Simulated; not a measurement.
**Scatterers in a linear Cd chain**

Which defect blocks the current most, and in which spin?

Calculated with an electronic-structure code; DFT LDA, plane waves, PAW; relaxation of a chain's period, in the first sound run; inputs show where later runs differ.

### 1. Starting point

The cell holds 1 atom: 1 Cd. Cell: a = 7.500 Å, b = 7.500 Å, c = 2.678 Å, α = 90.0°, β = 90.0°, γ = 90.0°. Vacuum lies along a and b. The structure's axis is c.

### 2. The relaxed wire

Band widths follow the bond lengths, so the chain is relaxed first. The atoms and the third cell vector are free; the box across stays fixed as vacuum. Moments are seeded so that a magnetic state can form if it lies lower. A Fermi-Dirac smearing is set since the result may be a metal. The pressure printed is a third of the stress's trace over the whole box, vacuum included; only the stress along the axis is relaxed.

File input.yaml:

```yaml
crystal:
  lattice:
    - [7.5, 0.0, 0.0]
    - [0.0, 7.5, 0.0]
    - [0.0, 0.0, 2.6784]
  atoms:
    - { symbol: Cd, position: [0.5, 0.5, 0.0], spin: 0.5 }
magnetization:
  spin_polarized: true
kpoints:
  mp_grid: { grid: [1, 1, 30] }
scf:
  occupations: { method: fermi_dirac, width: 0.05 }
hamiltonian:
  xc: lda
relax:
  cell: { fix: [a, b, alpha, beta, gamma] }
  max_steps: 60
```

Command:

```
$ dft run input.yaml --threads 4 --pin off --max-ram 8192MiB --backend cpu --events-out ev --progress --plain --runs-dir out
```

Numbers of over 12 decimals in the logs are rounded to 6 here.

What it wrote:

```text
Engine: dft, aarch64-unknown-linux-gnu
Pseudopotentials: kind: paw
Pseudopotential: Cd, paw, valence charge 20, recommended cutoff 420 eV (normal), Cd.paw
Functional definition: SPW92
  exchange = slater_x
  correlation = pw_c
Crystal: 1 atoms, lattice volume = 150.660 Å³
Basis set: ecut = 420 eV, 3009 PW (Γ)
Bands: 15, of which v1, the nominal top of the filled ones, is band 10 counted from 1 (9 counted from 0)
Symmetry: 16 space group operations
Space group: P4/mmm (ITA 123), of the structure as read, at distance tolerance 5.3e-5 Å
Magnetic group: BNS 123.339 (UNI 999), of the structure as read, at distance tolerance 5.3e-5 Å
k-points: 16 of 30
Non-local potential: Cd, projectors of the file, l = 0: 3, l = 1: 2, l = 2: 2, l = 3: 1
PAW form: soft (Blöchl's): semilocal exchange-correlation on the pseudo side does not see the compensation charge
PAW frozen core: Cd, regenerated for the run's functional, and the local potential with it (the file was generated under x = pbe(κ = 0.804, μ = 0.219515), c = pbe(β = 0.066725))
PAW one-centre angular grid: Cd, 590 points (default); XC on 64 Gauss nodes
Initial density: superposition of atomic densities (neutral atoms: chi_scale 0, normalization atom)
Starting moments: Σ|m| = 0.5 μB on 1 of 1 site
Initial wavefunctions: pseudopotential atomic-orbital guess
Functional: x = slater, c = lda
iter 1 solved again at ethr=1.14e-3 eV; its pass at ethr=3.10e-3 eV (dr2=2.28e-1 eV) is discarded
SCF iter   1: F=—  HF=-8116.749873 eV  |F-HF|=—  |Δ(HF+E_count)|=         —  Δρ=1.63e-2 (↑1.63e-2 ↓1.03e-2)  dr2=2.36e-1  dr2_m=2.11e-1  M=0.012 μB ∫|m|=0.023 μB  β_m=0.30  ethr=1.14e-3  ⟨swp⟩=1.0  Hψ=3234  notcnv=0
preconditioner: auto → Resta (q_TF=auto, 1.949 Å⁻¹)  ε∞=1.8  [insulator: Δε(μ)=0.209 eV  Ē_g=11.811 eV  σ=0.050 eV  W_gap=0.72  n_scr=20 (ndim 8)  ℏωp=10.5 eV  f_vac=0.711  D(μ)=0.32/eV (n_scr^D=0)  ε∞_Penn≈1.8  vacuum switching on, ρ_ref=1.0e-2 e/Å³]
spin=Collinear: Resta preconditioning applied to the charge; magnetization (m = ρ↑ − ρ↓) channel mixes plain (no charge-response kernel on spin).
SCF iter   2: F=—  HF=-8116.718140 eV  |F-HF|=—  |Δ(HF+E_count)|=   3.17e-2  Δρ=1.05e-2 (↑1.05e-2 ↓8.24e-3)  dr2=9.09e-2  dr2_m=1.07e-1  M=0.015 μB ∫|m|=0.019 μB  β_m=0.30  ethr=1.14e-3  ⟨swp⟩=1.4  Hψ=494  notcnv=0
SCF iter   3: F=—  HF=-8116.701375 eV  |F-HF|=—  |Δ(HF+E_count)|=   1.68e-2  Δρ=6.99e-3 (↑5.69e-3 ↓6.99e-3)  dr2=3.70e-3  dr2_m=5.47e-2  M=0.019 μB ∫|m|=0.020 μB  β_m=0.30  ethr=4.54e-4  ⟨swp⟩=2.3  Hψ=951  notcnv=0  defer=2
SCF iter   4: F=—  HF=-8116.705180 eV  |F-HF|=—  |Δ(HF+E_count)|=   3.81e-3  Δρ=4.55e-3 (↑4.55e-3 ↓4.46e-3)  dr2=4.87e-4  dr2_m=2.79e-2  M=0.015 μB ∫|m|=0.016 μB  β_m=0.30  ethr=1.85e-5  ⟨swp⟩=2.4  Hψ=915  notcnv=0  defer=6
SCF iter   5: F=—  HF=-8116.707614 eV  |F-HF|=—  |Δ(HF+E_count)|=   2.43e-3  Δρ=3.28e-3 (↑3.16e-3 ↓3.28e-3)  dr2=1.40e-4  dr2_m=1.43e-2  M=0.012 μB ∫|m|=0.012 μB  β_m=0.30  ethr=2.44e-6  ⟨swp⟩=2.0  Hψ=617  notcnv=0  defer=6
SCF iter   6: F=—  HF=-8116.708795 eV  |F-HF|=—  |Δ(HF+E_count)|=   1.18e-3  Δρ=2.30e-3 (↑2.30e-3 ↓2.30e-3)  dr2=1.74e-6  dr2_m=7.30e-3  M=0.010 μB ∫|m|=0.010 μB  β_m=0.30  ethr=7.02e-7  ⟨swp⟩=2.2  Hψ=673  notcnv=0  defer=6
SCF iter   7: F=—  HF=-8116.709426 eV  |F-HF|=—  |Δ(HF+E_count)|=   6.31e-4  Δρ=1.65e-3 (↑1.65e-3 ↓1.64e-3)  dr2=7.00e-7  dr2_m=3.74e-3  M=0.008 μB ∫|m|=0.008 μB  β_m=0.30  ethr=8.70e-9  ⟨swp⟩=2.3  Hψ=857  notcnv=0  defer=6
Mixer restart at iter 7: flushing history
spin-set hold released at iteration 7 (site moments contracting): the magnetisation degrees of freedom join the quasi-Newton model from the next iteration; the mixer history was flushed
SCF iter   8: F=—  HF=-8116.709744 eV  |F-HF|=—  |Δ(HF+E_count)|=   3.18e-4  Δρ=1.18e-3 (↑1.18e-3 ↓1.18e-3)  dr2=3.65e-7  dr2_m=1.91e-3  M=0.006 μB ∫|m|=0.006 μB  β_m=0.65  ethr=3.50e-9  ⟨swp⟩=2.4  Hψ=918  notcnv=0  defer=6
SCF iter   9: F=—  HF=-8116.710081 eV  |F-HF|=—  |Δ(HF+E_count)|=   3.37e-4  Δρ=1.32e-5 (↑1.28e-5 ↓1.32e-5)  dr2=9.57e-9  dr2_m=2.32e-7  M=0.002 μB ∫|m|=0.002 μB  β_m=0.82  ethr=5.00e-10  ⟨swp⟩=2.8  Hψ=2027  notcnv=0
SCF iter  10: F=—  HF=-8116.710082 eV  |F-HF|=—  |Δ(HF+E_count)|=   1.04e-6  Δρ=6.55e-6 (↑6.55e-6 ↓6.50e-6)  dr2=4.99e-9  dr2_m=5.72e-8  M=0.001 μB ∫|m|=0.001 μB  β_m=0.91  ethr=4.78e-11  ⟨swp⟩=4.0  Hψ=1385  notcnv=0
SCF iter  11: F=—  HF=-8116.710082 eV  |F-HF|=—  |Δ(HF+E_count)|=   3.82e-7  Δρ=3.96e-6 (↑2.91e-6 ↓3.96e-6)  dr2=2.74e-8  dr2_m=8.36e-9  M=0.000 μB ∫|m|=0.000 μB  β_m=0.83  ethr=2.50e-11  ⟨swp⟩=3.9  Hψ=1367  notcnv=0
SCF iter  12: F=—  HF=-8116.710082 eV  |F-HF|=—  |Δ(HF+E_count)|=   3.87e-8  Δρ=1.58e-6 (↑1.58e-6 ↓1.13e-6)  dr2=1.45e-9  dr2_m=2.17e-9  M=0.000 μB ∫|m|=0.000 μB  β_m=0.91  ethr=2.50e-11  ⟨swp⟩=3.7  Hψ=1347  notcnv=0
SCF iter  13: F=—  HF=-8116.710082 eV  |F-HF|=—  |Δ(HF+E_count)|=   1.33e-8  Δρ=2.73e-7 (↑2.73e-7 ↓2.02e-7)  dr2=3.63e-11  dr2_m=6.96e-11  M=0.000 μB ∫|m|=0.000 μB  β_m=0.95  ethr=7.27e-12  ⟨swp⟩=3.0  Hψ=1072  notcnv=0
SCF iter  14: F=-8116.710082 eV  HF=-8116.710082 eV  |F-HF|=0.00e0  |Δ(HF+E_count)|=  4.58e-10  Δρ=3.63e-8 (↑3.63e-8 ↓2.17e-8)  dr2=1.16e-12  dr2_m=8.12e-13  M=0.000 μB ∫|m|=0.000 μB  ethr=1.00e-12  ⟨swp⟩=2.3  Hψ=856  notcnv=0
WARN: the starting moments were not kept: the SCF closed with an absolute magnetisation of 3.6e-6 μB, where they sum to 0.5 μB in size (1 site). That is at most 0.1 of that sum. Measured as dr2_m measures the in/out step, that magnetisation stands 6.7e-13 eV from none, at or under the dr2_threshold of 1.0e-7 eV: it is no larger than a step whose dr2_m would equal this threshold. The system may hold no moment; this SC [...]
SCF 1 converged in 14 iterations: F = -8116.710082 eV  dr2 = 1.16e-12
  greatest PAW one-centre occupation: 1.000 electrons in one spin orbital (limit 2), on the Cd atom at site 0 (counted from 0), in its partial waves of l = 0
relax step   1: F+E_penalty+E_count = -8116.71008244 eV  Δ(F+E_penalty+E_count) = +0.000e0 eV  max|allowed force component| = 0.000e0 eV/Å  Δτ_max = 0.0000 Å  P = +0.262 GPa  Ω = 150.660 Å³  fix = [a, b, alpha, beta, gamma]  reactions: a -0.108, b -0.108 GPa  (14 SCF iters, dr2 threshold 1.00e-7 eV, accepted)
Crystal: 1 atoms, lattice volume = 153.288 Å³
Basis set: ecut = 420 eV, 3033 PW (Γ)
Initial density: handed on by an earlier stage of this run
Starting moments: Σ|m| = 0.5 μB on 1 of 1 site; this step starts from the density that it was given
Initial wavefunctions: those handed on with the density
iter 1 solved again at ethr=1.96e-6 eV; its pass at ethr=3.10e-3 eV (dr2=3.92e-4 eV) is discarded
[...]
iter 4 did not close the SCF: its close was put off for a magnetic moment that had not settled (scf_convergence_deferred on its scf_iter line)
SCF iter   4: F=-8116.725740 eV  HF=-8116.725740 eV  |F-HF|=3.14e-8  |Δ(HF+E_count)|=   3.88e-7  Δρ=5.29e-6 (↑5.29e-6 ↓3.75e-6)  dr2=1.74e-8  dr2_m=2.04e-8  M=-0.000 μB ∫|m|=0.000 μB  β_m=0.79  ethr=5.00e-10  ⟨swp⟩=3.0  Hψ=1855  notcnv=0
iter 5 did not close the SCF: its close was put off for a magnetic moment that had not settled (scf_convergence_deferred on its scf_iter line)
SCF iter   5: F=-8116.725740 eV  HF=-8116.725740 eV  |F-HF|=2.15e-9  |Δ(HF+E_count)|=   3.95e-8  Δρ=1.28e-6 (↑1.28e-6 ↓1.00e-6)  dr2=1.04e-9  dr2_m=1.57e-9  M=-0.000 μB ∫|m|=0.000 μB  β_m=0.90  ethr=8.68e-11  ⟨swp⟩=2.0  Hψ=1479  notcnv=0
iter 6 did not close the SCF: its close was put off for a magnetic moment that had not settled (scf_convergence_deferred on its scf_iter line)
SCF iter   6: F=-8116.725740 eV  HF=-8116.725740 eV  |F-HF|=1.37e-10  |Δ(HF+E_count)|=   3.47e-9  Δρ=2.47e-7 (↑2.47e-7 ↓2.29e-7)  dr2=2.33e-11  dr2_m=7.75e-11  M=-0.000 μB ∫|m|=0.000 μB  β_m=0.95  ethr=5.18e-12  ⟨swp⟩=1.0  Hψ=1312  notcnv=0
SCF iter   7: F=-8116.725740 eV  HF=-8116.725740 eV  |F-HF|=0.00e0  |Δ(HF+E_count)|=  2.10e-10  Δρ=6.06e-8 (↑3.43e-8 ↓6.06e-8)  dr2=3.37e-12  dr2_m=2.44e-12  M=-0.000 μB ∫|m|=0.000 μB  ethr=1.00e-12  ⟨swp⟩=1.0  Hψ=1276  notcnv=0
the starting moments were not kept: the SCF closed with an absolute magnetisation of 2.2e-6 μB, where they sum to 0.5 μB in size (1 site). That is at most 0.1 of that sum. Measured as dr2_m measures the in/out step, that magnetisation stands 6.0e-13 eV from none, at or under the dr2_threshold of 1.0e-7 eV: it is no larger than a step whose dr2_m would equal this threshold.
SCF 3 converged in 7 iterations: F = -8116.725740 eV  dr2 = 3.37e-12
relax step   3: F+E_penalty+E_count = -8116.72573991 eV  Δ(F+E_penalty+E_count) = -3.848e-3 eV  max|allowed force component| = 0.000e0 eV/Å  Δτ_max = 0.0000 Å  P = -0.056 GPa  Ω = 155.595 Å³  energy of the carried Pulay correction = -1.086e-4 eV  fix = [a, b, alpha, beta, gamma]  reactions: a -0.127, b -0.127 GPa  (7 SCF iters, dr2 threshold 1.00e-7 eV, accepted)
[...]
relax step   4: F+E_penalty+E_count = -8116.72587636 eV  Δ(F+E_penalty+E_count) = -1.365e-4 eV  max|allowed force component| = 0.000e0 eV/Å  Δτ_max = 0.0000 Å  P = -0.082 GPa  Ω = 156.105 Å³  energy of the carried Pulay correction = -1.197e-4 eV  fix = [a, b, alpha, beta, gamma]  reactions: a -0.128, b -0.128 GPa  (6 SCF iters, dr2 threshold 1.79e-8 eV, accepted)
Initial wavefunctions: pseudopotential atomic-orbital guess (no wavefunctions were taken with the density)
iter 1 solved again at ethr=2.18e-7 eV; its pass at ethr=3.10e-3 eV (dr2=4.36e-5 eV) is discarded
SCF iter   1: F=—  HF=-8116.725972 eV  |F-HF|=—  |Δ(HF+E_count)|=         —  Δρ=1.04e-5 (↑1.04e-5 ↓1.04e-5)  dr2=1.10e-7  dr2_m=4.21e-12  M=-0.000 μB ∫|m|=0.000 μB  β_m=0.30  ethr=2.18e-7  ⟨swp⟩=3.1  Hψ=3834  notcnv=0
preconditioner: auto → Resta (q_TF=auto, 1.937 Å⁻¹)  ε∞=1.8  [insulator: Δε(μ)=0.194 eV  Ē_g=11.715 eV  σ=0.050 eV  W_gap=0.68  n_scr=20 (ndim 8)  ℏωp=10.3 eV  f_vac=0.724  D(μ)=0.60/eV (n_scr^D=0)  ε∞_Penn≈1.8  vacuum switching on, ρ_ref=1.0e-2 e/Å³]
spin=Collinear: Resta preconditioning applied to the charge; magnetization (m = ρ↑ − ρ↓) channel mixes plain (no charge-response kernel on spin).
SCF iter   2: F=—  HF=-8116.725978 eV  |F-HF|=—  |Δ(HF+E_count)|=   6.68e-6  Δρ=6.88e-6 (↑6.88e-6 ↓6.88e-6)  dr2=4.59e-8  dr2_m=2.49e-12  M=-0.000 μB ∫|m|=0.000 μB  β_m=0.53  ethr=5.50e-10  ⟨swp⟩=2.2  Hψ=694  notcnv=0
SCF iter   3: F=—  HF=-8116.725978 eV  |F-HF|=—  |Δ(HF+E_count)|=   1.71e-7  Δρ=1.27e-6 (↑1.27e-6 ↓1.27e-6)  dr2=1.47e-9  dr2_m=4.32e-13  M=-0.000 μB ∫|m|=0.000 μB  β_m=0.56  ethr=2.29e-10  ⟨swp⟩=2.5  Hψ=824  notcnv=0
SCF iter   4: F=—  HF=-8116.725978 eV  |F-HF|=—  |Δ(HF+E_count)|=   7.10e-9  Δρ=1.64e-7 (↑1.62e-7 ↓1.64e-7)  dr2=4.70e-11  dr2_m=9.21e-14  M=-0.000 μB ∫|m|=0.000 μB  β_m=0.71  ethr=7.34e-12  ⟨swp⟩=2.0  Hψ=788  notcnv=0
SCF iter   5: F=-8116.725978 eV  HF=-8116.725978 eV  |F-HF|=2.73e-12  |Δ(HF+E_count)|=  1.33e-10  Δρ=1.73e-8 (↑1.73e-8 ↓1.59e-8)  dr2=6.42e-13  dr2_m=9.90e-15  M=-0.000 μB ∫|m|=0.000 μB  ethr=1.00e-12  ⟨swp⟩=5.2  Hψ=1612  notcnv=0
the starting moments were not kept: the SCF closed with an absolute magnetisation of 1.1e-7 μB, where they sum to 0.5 μB in size (1 site). That is at most 0.1 of that sum. Measured as dr2_m measures the in/out step, that magnetisation stands 1.8e-15 eV from none, at or under the dr2_threshold of 1.0e-11 eV: it is no larger than a step whose dr2_m would equal this threshold.
SCF 5 converged in 5 iterations: F = -8116.725978 eV  dr2 = 6.42e-13
relax step   5: F+E_penalty+E_count = -8116.72597844 eV  Δ(F+E_penalty+E_count) = -1.021e-4 eV  max|allowed force component| = 0.000e0 eV/Å  Δτ_max = 0.0000 Å  P = -0.083 GPa  Ω = 156.105 Å³  fix = [a, b, alpha, beta, gamma]  reactions: a -0.128, b -0.128 GPa  stress off target by 7.74e-3 GPa on what of the cell is left free  SCF on the basis re-selected at this cell (its energy is not comparable with the rows above)  (5 SCF iters)
basis re-selected at this cell: Δ(F+E_penalty+E_count) = -1.021e-4 eV, ΔP = -0.001 GPa vs the last step (what re-selecting the basis moved, of the pressure what is left beyond the Pulay correction that the steps carried, after the strain that the cell walked since its last selection, with what the two solves' SCF thresholds leave and, on support functions, any second-order correction that the steps lacked; it is no measure of the basis error at this ecutwfc). The dense FFT grid was sized anew with the basis: this SCF ran on 54×54×20 points, the steps before it on 54×54×18, so part of this shift can come from that change (see relax.cell in the input reference). [rest of the remark cut]
SCF converged after 5 iterations
Magnetization: -0.0000 μB (10.0000 up, 10.0000 down)
Absolute magnetization: 0.0000 μB (∫|ρ↑−ρ↓|, with the PAW one-centre terms)
Spin contamination: 0.0000 ħ² per cell (⟨S²⟩ above its minimum at these occupations)
Per-site moments (μB) at R_I (Å): [(-1.3446003653188107e-8, 1.144770)]
Free energy (F): -8116.725978 eV
Harris-Foulkes:  -8116.725978 eV  (|F-HF|=2.73e-12)
Internal energy: -8116.720206 eV  (E = F + TS)
E sigma→0 (E₀):  -8116.723092 eV
Entropy (-TS):   -0.005773 eV (-5.773 meV/atom)
Fermi energy:    -0.230487 eV
--- Per-component energies (eV) ---
  E_band       = -697.657566
  E_kinetic    = 505.539092
  E_local      = -6806.242594  (includes V_loc(G=0)·N_el)
  E_nonlocal   = 39.213554
  E_hartree    = 3162.190494
  E_xc         = -174.248386
  E_vxc        = -219.722858  (∫ρ·V_xc dr)
  E_paw        = -3946.744351  (= ΣΔE_a)
  E_vpaw       = -540.825756  (= ΣTr[D̂ρ^β])
  E_aug_tail   = 0.000011  (compensation charges beyond the density's cutoff)
  E_ewald      = -897.194593
  E_core_change = 0.766569  (= ΣΔE_core)
  E_smearing   = -0.005773  (= −TS)
  E_closure    = 0.000000  (closes the sum)
  Σ components = -8116.725978   (vs F -8116.725978, Δ=0.00e0)
--- Forces (eV/Å), atoms counted from 1 ---
  atom   1  Cd     0.00000000     0.00000000     0.00000000
  max |Σ_I F_I| component: 7.57e-29 eV/Å
--- Stress (GPa, compression-positive) ---
       -0.128455       0.000000       0.000000
        0.000000      -0.128455       0.000000
        0.000000       0.000000       0.007741
  P = ⅓ Tr σ = -0.0831 GPa (-0.831 kbar)
--- Relaxed structure (4 steps of the walk, 4 accepted, 1 SCFs on fresh bases) ---
  F+E_penalty+E_count = -8116.72597844 eV   max|allowed force component| = 0.000e0 eV/Å   (the final SCF, on the basis selected at the relaxed cell)
  cell:  # Å, volume = 156.1050 Å³
    - [7.5, 0.0, 0.0]
    - [0.0, 7.5, 0.0]
    - [0.0, 0.0, 2.775199]
  atoms:
    - { symbol: Cd, position: [0.5, 0.5, 0.0] }
```

Wall time 7.9 s (4 threads of Arm Neoverse V1, shared host); peak memory 0.37 GiB; 25 s of CPU time.

The steps of the relaxation:

| step | energy less that of the first step (eV) | largest force component (eV/Å) | pressure (GPa) | volume (Å³) |
| --- | --- | --- | --- | --- |
| 1 | 0.0000 | 0.0000 | 0.26 | 150.66 |
| 2 | -0.0118 | 0.0000 | 0.08 | 153.29 |
| 3 | -0.0157 | 0.0000 | -0.06 | 155.60 |
| 4 | -0.0158 | 0.0000 | -0.08 | 156.10 |
| 5* | -0.0159 | 0.0000 | -0.08 | 156.10 |

Relaxation steps marked * repeat the geometry before them on a plane-wave basis chosen anew for their cell, so energy and pressure can jump there.

| cell as run | before | after | change |
| --- | --- | --- | --- |
| c (Å) | 2.678 | 2.775 | +3.6 % |

The relaxed structure:

```
Cd
1.0
     7.50000    0.00000    0.00000
     0.00000    7.50000    0.00000
     0.00000    0.00000    2.77520
Cd
1
Cartesian
  3.7500 3.7500 0.0000
```

Numbers from this step:

- energy at zero smearing: -8116.7231 eV
- cell length along the wire: 2.775 Å

The cell's length comes to 2.775 Å with no moment.

[end of part 1 of 5]

[Logs are printed without paths, hosts, clocks, repeated set-up lines and the standing remarks that a program may print on its own settings, such as how far it seeks lower states.]

[Hosts, paths, dates, database ids (printed as entryN), source tags and the programs' standing remarks are cut or masked in the printed files.]
